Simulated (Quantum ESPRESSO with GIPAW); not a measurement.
# 11B and 13C NMR of C3H12BN, calculated

Aim: the magnetic shielding of every site in C3H12BN.

Main program and level: Quantum ESPRESSO with GIPAW 8.0dev (patched build); DFT, PBEsol, plane-wave PAW (pslibrary 1.0.0 recipes), scalar-relativistic, GIPAW; a patched development version of the program.

## Step 1: Set-up

The structure is trigonal, space group R3m (No. 160). Conventional cell: a = 9.079 Å, b = 9.079 Å, c = 5.892 Å, α = 90.00°, β = 90.00°, γ = 120.00°. Nearest to N lie 3 C at 1.48 Å and 1 B at 1.61 Å. C has 3 H at 1.10 Å and 1 N at 1.48 Å nearest. Nearest to B lie 3 H at 1.23 Å and 1 N at 1.61 Å. H has 1 B at 1.23 Å nearest. H has 1 C at 1.10 Å nearest. H has 1 C at 1.10 Å nearest. Farther neighbours and most contacts between anions are not listed.

The cell is an entry of the Crystallography Open Database; it need not be the form that is stable at ambient conditions.

This structure had its atoms relaxed beforehand (DFT, PBEsol, plane-wave PAW (pslibrary 1.0.0 recipes), Quantum ESPRESSO with GIPAW), starting from the database entry, since shieldings follow bond lengths closely.

## Step 2: Self-consistent run

GIPAW is a response on top of the ground state, so the wavefunctions come first. Their errors pass straight into the induced current, hence the tight threshold. No empty states are asked for: the response is solved without them. The mesh has a spacing of 0.45 Å⁻¹ at most. The PAW files were made with ld1.x from the pslibrary 1.0.0 recipes, with GIPAW reconstruction switched on.

Contents of scf.in:

```
&control
  calculation = 'scf'
  prefix = 'x'
  outdir = './tmp/'
  pseudo_dir = './'
/
&system
  ibrav = 0
  nat = 17
  ntyp = 4
  ecutwfc = 55
  ecutrho = 340
  nbnd = 16
/
&electrons
  conv_thr = 1.0d-10
  mixing_beta = 0.7
  electron_maxstep = 100
/
ATOMIC_SPECIES
  N 14.007 N.pbesol-n-kjpaw_psl.1.0.0-gipaw.UPF
  C 12.011 C.pbesol-n-kjpaw_psl.1.0.0-gipaw.UPF
  B 10.810 B.pbesol-n-kjpaw_psl.1.0.0-gipaw.UPF
  H 1.008 H.pbesol-kjpaw_psl.1.0.0-gipaw.UPF
CELL_PARAMETERS angstrom
  4.53960000 2.62093928 1.96406667
  -4.53960000 2.62093928 1.96406667
  0.00000000 -5.24187856 1.96406667
ATOMIC_POSITIONS crystal
  N 0.64387198 0.64387198 0.64387198
  C 0.73311110 0.46816489 0.46816489
  C 0.46816489 0.46816489 0.73311110
  C 0.46816489 0.73311110 0.46816489
  B 0.91654812 0.91654812 0.91654812
  H 0.05220813 0.82835391 0.05220813
  H 0.82835391 0.05220813 0.05220813
  H 0.05220813 0.05220813 0.82835391
  H 0.39984556 0.59757301 0.86160280
  H 0.86160280 0.39984556 0.59757301
  H 0.59757301 0.86160280 0.39984556
  H 0.86160280 0.59757301 0.39984556
  H 0.59757301 0.39984556 0.86160280
  H 0.39984556 0.86160280 0.59757301
  H 0.54453563 0.28159524 0.28159524
  H 0.28159524 0.28159524 0.54453563
  H 0.28159524 0.54453563 0.28159524
K_POINTS automatic
  3 3 3 0 0 0
```

Command:

```console
$ mpirun -np 4 pw.x -nk 4 -in scf.in > scf.out
```

What it wrote:

```text
[...]
as large as its charge; the limit is 4.5
     Functions over the limit replaced by smooth ones with the moment of the charge, as mend_augmentation asks: 2
     This moves results (see INPUT_PW). Waves and levels in the save fit builds from 8.0dev_s219 on
     using ibrav=0 with symmetry is DISCOURAGED, use correct ibrav instead

     bravais-lattice index     =            0
     lattice parameter (alat)  =      10.5782  a.u.
     unit-cell volume          =     946.1906 (a.u.)^3
     number of atoms/cell      =           17
     number of atomic types    =            4
     number of electrons       =        32.00
     number of Kohn-Sham states=           16
     kinetic-energy cutoff     =      55.0000  Ry
     charge density cutoff     =     340.0000  Ry
     scf convergence threshold =      1.0E-10
     mixing beta               =       0.7000
     number of iterations used =            8  plain     mixing
     Exchange-correlation= SLA-PW-PSX-PSC
                           (   1   4  10   8   0   0   0)
[...]
N                 5.00    14.00700     N ( 1.00)
     C                 4.00    12.01100     C ( 1.00)
     B                 3.00    10.81000     B ( 1.00)
     H                 1.00     1.00800     H ( 1.00)

      6 Sym. Ops. (no inversion) found
[...]
number of k points=     6
[...]
Dense  grid:   100143 G-vectors     FFT dimensions: (  64,  64,  64)

     Smooth grid:    52127 G-vectors     FFT dimensions: (  50,  50,  50)

     Check: negative core charge=   -0.000006

     Initial potential from superposition of free atoms

     starting charge      31.9995, renormalised to      32.0000
     Starting wfcs are   32 randomized atomic wfcs

     Self-consistent Calculation

     iteration #  1     ecut=    55.00 Ry     beta= 0.70
     Davidson diagonalization with overlap
     ethr =  1.00E-02,  avg # of iterations =  2.0

     total energy              =    -107.04262458 Ry
     estimated scf accuracy    <       1.47437448 Ry

     iteration #  2     ecut=    55.00 Ry     beta= 0.70
     Davidson diagonalization with overlap
     ethr =  4.61E-03,  avg # of iterations =  2.0

     total energy              =    -107.31873691 Ry
     estimated scf accuracy    <       0.25027521 Ry

     iteration #  3     ecut=    55.00 Ry     beta= 0.70
     Davidson diagonalization with overlap
     ethr =  7.82E-04,  avg # of iterations =  2.0

     total energy              =    -107.36064546 Ry
     estimated scf accuracy    <       0.01339921 Ry

[...]
total energy              =    -107.36386003 Ry
[...]
iteration # 12     ecut=    55.00 Ry     beta= 0.70
     Davidson diagonalization with overlap
     ethr =  1.16E-12,  avg # of iterations =  4.0

     total energy              =    -107.36386003 Ry
     estimated scf accuracy    <          3.7E-10 Ry

     iteration # 13     ecut=    55.00 Ry     beta= 0.70
     Davidson diagonalization with overlap
     ethr =  1.14E-12,  avg # of iterations =  2.0

     End of self-consistent calculation
     [one-electron energies left out]

!    total energy              =    -107.36386003 Ry
     total all-electron energy =      -400.269394 Ry
     estimated scf accuracy    <          1.7E-11 Ry

     The total energy is the sum of the following terms:
     one-electron contribution =     -66.00720549 Ry
     hartree contribution      =      42.12684400 Ry
     xc contribution           =     -30.65140932 Ry
     ewald contribution        =     -22.56252762 Ry
     one-center paw contrib.   =     -30.26956160 Ry

     convergence has been achieved in  13 iterations
[...]
JOB DONE.
```

Run time: 13 s. Hardware: 4 MPI ranks of Arm Neoverse V1, shared host; peak memory 0.54 GiB.

It converged in 13 cycles to an estimated accuracy of 2e-11 Ry, on 6 irreducible k-points.

## Step 3: Shieldings

The job finds the current that a weak uniform field induces (applied as a long wave, q_gipaw) and the field that this current makes at each nucleus. On atoms with p or d valence electrons much of the paramagnetic part arises close to the nucleus, where the PAW partial waves rebuild the true states. pawproj makes the reconstruction use the PAW data sets' own projectors.

Contents of nmr.in:

```
&inputgipaw
  job = 'nmr'
  prefix = 'x'
  tmp_dir = './tmp/'
  restart_mode = 'from_scratch'
  verbosity = 'low'
  q_gipaw = 0.01
  spline_ps = .true.
  conv_threshold = 1.0d-11
  use_nmr_macroscopic_shape = .false.
  pawproj(1) = .true.
  pawproj(2) = .true.
  pawproj(3) = .true.
  pawproj(4) = .true.
/
```

Command:

```console
$ mpirun -np 4 gipaw.x -in nmr.in > nmr.out
```

What it wrote:

```text
[banner, memory and clock lines left out]
[a note of our patched build left out]

     Parallelizing q-star over 1 images

     IMPORTANT: XC functional enforced from input :
     Exchange-correlation= PBESOL
                           (   1   4  10   8   0   0   0)
     Any further DFT definition will be discarded
     Please, verify this is what you really want

     In N.pbesol-n-kjpaw_psl.1.0.0-gipaw.UPF the largest augmentation function (projectors 1 and 4, L = 1) is 9.4 times
     as large as its charge; the limit is 4.5
     Functions over the limit replaced by smooth ones with the moment of the charge, as in the saved run: 2

     Check: negative core charge=   -0.000006
[...]
projs nearly linearly dependent: l=0  n1,n2= 1, 2  s=  0.99970544
[...]
WARNING: some symmetry operations do not permute x, y and z, so the susceptibility and the shape term are
     wrong: all shieldings move alike (in wurtzite BN nosym gave 13 and 6 ppm more at 3 and 6 points an axis).
     Run pw.x with nosym, and raise the mesh until the susceptibility stays

     alpha_pv=     35.5459 eV

     spline_ps is .false., expect some extrapolation errors

     q-space interpolation up to    66.00 Rydberg

     GIPAW job: nmr
     NMR macroscopic correction: no
[...]
Computing the magnetic susceptibility     isolve=0    ethr=  0.1000E-10
     Starting from scratch
     k-point #    1 of     6      pool #  1    cpu time:       0.8
[...]
End of magnetic susceptibility calculation

     f-sum rule (1st term):
           -31.4537         -0.0000         -0.0000
             0.0000        -31.4537          0.0000
             0.0000         -0.0000        -31.4370

     f-sum rule (2nd term):
            -0.1944         -0.0000         -0.0000
            -0.0000         -0.1944          0.0000
             0.0000          0.0000         -0.2120

     f-sum rule (should be   -31.6473):
           -31.6482         -0.0000         -0.0000
             0.0000        -31.6482          0.0000
             0.0000         -0.0000        -31.6490

[... susceptibilities left out ...]
     Contributions to the NMR chemical shifts: -------------------------------

     Macroscopic shape contribution in ppm:                    0.00
             0.0000          0.0000          0.0000
             0.0000          0.0000          0.0000
             0.0000          0.0000          0.0000

     Core contribution in ppm:

     Atom  1  N   pos: ( -0.000000  0.000000  0.677740)  core sigma:         235.22
     Atom  2  C   pos: (  0.214863  0.124051  0.585752)  core sigma:         199.99
     Atom  3  C   pos: (  0.000000 -0.248102  0.585752)  core sigma:         199.99
     Atom  4  C   pos: ( -0.214863  0.124051  0.585752)  core sigma:         199.99
     Atom  5  B   pos: ( -0.000000 -0.000000  0.964759)  core sigma:         164.77
     Atom  6  H   pos: ( -0.629429  0.363401  0.327278)  core sigma:           0.00
     Atom  7  H   pos: (  0.629429  0.363401  0.327278)  core sigma:           0.00
     Atom  8  H   pos: (  0.000000 -0.726803  0.327278)  core sigma:           0.00
     Atom  9  H   pos: ( -0.160351 -0.339823  0.652269)  core sigma:           0.00
     Atom 10  H   pos: (  0.374470  0.031044  0.652269)  core sigma:           0.00
     Atom 11  H   pos: ( -0.214120  0.308779  0.652269)  core sigma:           0.00
     Atom 12  H   pos: (  0.214120  0.308779  0.652269)  core sigma:           0.00
     Atom 13  H   pos: (  0.160351 -0.339823  0.652269)  core sigma:           0.00
     Atom 14  H   pos: ( -0.374470  0.031044  0.652269)  core sigma:           0.00
     Atom 15  H   pos: (  0.213236  0.123112  0.388664)  core sigma:           0.00
     Atom 16  H   pos: (  0.000000 -0.246224  0.388664)  core sigma:           0.00
     Atom 17  H   pos: ( -0.213236  0.123112  0.388664)  core sigma:           0.00

     Bare contribution in ppm:

     Atom  1  N   pos: ( -0.000000  0.000000  0.677740)  bare sigma:          32.63
[...]
Atom  2  C   pos: (  0.214863  0.124051  0.585752)  bare sigma:         -20.39
[...]
Atom  3  C   pos: (  0.000000 -0.248102  0.585752)  bare sigma:         -20.39
[...]
Atom  4  C   pos: ( -0.214863  0.124051  0.585752)  bare sigma:         -20.39
[...]
Atom  5  B   pos: ( -0.000000 -0.000000  0.964759)  bare sigma:         -32.90
[...]
Atom  6  H   pos: ( -0.629429  0.363401  0.327278)  bare sigma:          22.06
[...]
Atom  7  H   pos: (  0.629429  0.363401  0.327278)  bare sigma:          22.06
[...]
Atom  8  H   pos: (  0.000000 -0.726803  0.327278)  bare sigma:          22.06
[...]
Atom  9  H   pos: ( -0.160351 -0.339823  0.652269)  bare sigma:          20.85
[...]
Atom 10  H   pos: (  0.374470  0.031044  0.652269)  bare sigma:          20.85
[...]
Atom 11  H   pos: ( -0.214120  0.308779  0.652269)  bare sigma:          20.85
[...]
Atom 12  H   pos: (  0.214120  0.308779  0.652269)  bare sigma:          20.85
[...]
Atom  8  H   pos: (  0.000000 -0.726803  0.327278)  para_oo sigma:           0.00
[...]
Atom  9  H   pos: ( -0.160351 -0.339823  0.652269)  para_oo sigma:           0.00
[...]
Atom 10  H   pos: (  0.374470  0.031044  0.652269)  para_oo sigma:           0.00
[...]
Atom 11  H   pos: ( -0.214120  0.308779  0.652269)  para_oo sigma:           0.00
[...]
Atom 12  H   pos: (  0.214120  0.308779  0.652269)  para_oo sigma:           0.00
[...]
Atom 13  H   pos: (  0.160351 -0.339823  0.652269)  para_oo sigma:           0.00
[...]
Atom 14  H   pos: ( -0.374470  0.031044  0.652269)  para_oo sigma:           0.00
[...]
Atom 15  H   pos: (  0.213236  0.123112  0.388664)  para_oo sigma:           0.00
[...]
Atom 16  H   pos: (  0.000000 -0.246224  0.388664)  para_oo sigma:           0.00
[...]
Atom 17  H   pos: ( -0.213236  0.123112  0.388664)  para_oo sigma:           0.00
[...]
Paramagnetic US L_R Q_R contribution in ppm:

     Atom  1  N   pos: ( -0.000000  0.000000  0.677740)  para_lq sigma:         -48.20
[...]
Atom  2  C   pos: (  0.214863  0.124051  0.585752)  para_lq sigma:         -24.39
[...]
Atom  3  C   pos: (  0.000000 -0.248102  0.585752)  para_lq sigma:         -24.39
[...]
Atom  4  C   pos: ( -0.214863  0.124051  0.585752)  para_lq sigma:         -24.39
[...]
Atom  5  B   pos: ( -0.000000 -0.000000  0.964759)  para_lq sigma:          -2.78
[...]
Atom  6  H   pos: ( -0.629429  0.363401  0.327278)  para_lq sigma:           0.00
[...]
Atom  7  H   pos: (  0.629429  0.363401  0.327278)  para_lq sigma:           0.00
[...]
Atom  8  H   pos: (  0.000000 -0.726803  0.327278)  para_lq sigma:           0.00
[...]
Atom  9  H   pos: ( -0.160351 -0.339823  0.652269)  para_lq sigma:           0.00
[...]
Atom 10  H   pos: (  0.374470  0.031044  0.652269)  para_lq sigma:           0.00
[...]
Atom 11  H   pos: ( -0.214120  0.308779  0.652269)  para_lq sigma:           0.00
[...]
Atom 12  H   pos: (  0.214120  0.308779  0.652269)  para_lq sigma:           0.00
[...]
Atom 13  H   pos: (  0.160351 -0.339823  0.652269)  para_lq sigma:           0.00
[...]
Atom 14  H   pos: ( -0.374470  0.031044  0.652269)  para_lq sigma:           0.00
[...]
Atom 15  H   pos: (  0.213236  0.123112  0.388664)  para_lq sigma:           0.00
[...]
Atom 16  H   pos: (  0.000000 -0.246224  0.388664)  para_lq sigma:           0.00
[...]
Atom 17  H   pos: ( -0.213236  0.123112  0.388664)  para_lq sigma:           0.00
[...]
Total NMR chemical shifts in ppm: ---------------------------------------
     (adopting the Simpson convention for anisotropy and asymmetry)-----------

     Atom  1  N   pos: ( -0.000000  0.000000  0.677740)  Total sigma:         184.67
           190.6339          0.0000         -0.0000
             0.0000        190.6339          0.0000
             0.0000          0.0000        172.7545

     N       1    anisotropy:    -17.88    eta:    0.0000
[...]
Atom  2  C   pos: (  0.214863  0.124051  0.585752)  Total sigma:         109.77
           134.9636         30.1507        -22.2775
            30.1507        100.1486        -12.8619
           -21.5134        -12.4207         94.2010

     C       2    anisotropy:     78.08    eta:    0.0386
[...]
Atom  3  C   pos: (  0.000000 -0.248102  0.585752)  Total sigma:         109.77
[... its tensor is left out ...]
     Atom  4  C   pos: ( -0.214863  0.124051  0.585752)  Total sigma:         109.77
[... its tensor is left out ...]
     Atom  5  B   pos: ( -0.000000 -0.000000  0.964759)  Total sigma:         101.21
            83.2006         -0.0000          0.0000
            -0.0000         83.2006          0.0000
            -0.0000          0.0000        137.2281

     B       5    anisotropy:     54.03    eta:    0.0000
[...]
Atom  6  H   pos: ( -0.629429  0.363401  0.327278)  Total sigma:          23.12
            21.3012         -0.0939          0.7675
            -0.0939         21.1928         -0.4431
             2.2716         -1.3115         26.8517

     H       6    anisotropy:      6.37    eta:    0.0696
[...]
Atom  7  H   pos: (  0.629429  0.363401  0.327278)  Total sigma:          23.12
[... its tensor is left out ...]
     Atom  8  H   pos: (  0.000000 -0.726803  0.327278)  Total sigma:          23.12
[... its tensor is left out ...]
     Atom  9  H   pos: ( -0.160351 -0.339823  0.652269)  Total sigma:          21.94
            20.9366          2.1587          0.1203
             3.8278         25.5049         -0.7649
             0.4062          0.3219         19.3908

     H       9    anisotropy:      7.56    eta:    0.1332
[...]
Atom 10  H   pos: (  0.374470  0.031044  0.652269)  Total sigma:          21.94
[... its tensor is left out ...]
     Atom 11  H   pos: ( -0.214120  0.308779  0.652269)  Total sigma:          21.94
[... its tensor is left out ...]
     Atom 12  H   pos: (  0.214120  0.308779  0.652269)  Total sigma:          21.94
[... its tensor is left out ...]
     Atom 13  H   pos: (  0.160351 -0.339823  0.652269)  Total sigma:          21.94
[... its tensor is left out ...]
     Atom 14  H   pos: ( -0.374470  0.031044  0.652269)  Total sigma:          21.94
[... its tensor is left out ...]
     Atom 15  H   pos: (  0.213236  0.123112  0.388664)  Total sigma:          22.02
            21.3131          1.1557         -4.0612
             1.1557         19.9787         -2.3447
            -1.3836         -0.7988         24.7539

     H      15    anisotropy:      7.18    eta:    0.1295
[...]
Atom 16  H   pos: (  0.000000 -0.246224  0.388664)  Total sigma:          22.02
[... its tensor is left out ...]
     Atom 17  H   pos: ( -0.213236  0.123112  0.388664)  Total sigma:          22.02
[... its tensor is left out ...]
```

Wall time 71 s (4 MPI ranks); peak memory 0.46 GiB.

[end of part 1 of 2]

[Banner, clock, file and message-heading lines were taken out of the pw.x and gipaw.x logs.]

[Logs are printed without paths, hosts, clocks, repeated set-up lines and the standing remarks that a program may print on its own settings, such as how far it seeks lower states.]

[Hosts, paths, dates, database ids (printed as entryN), source tags and the programs' standing remarks are cut or masked in the printed files.]

[Where no reference line passes its bar on scatter, no shift is given, so a measured shift of this compound may stand uncompared.]
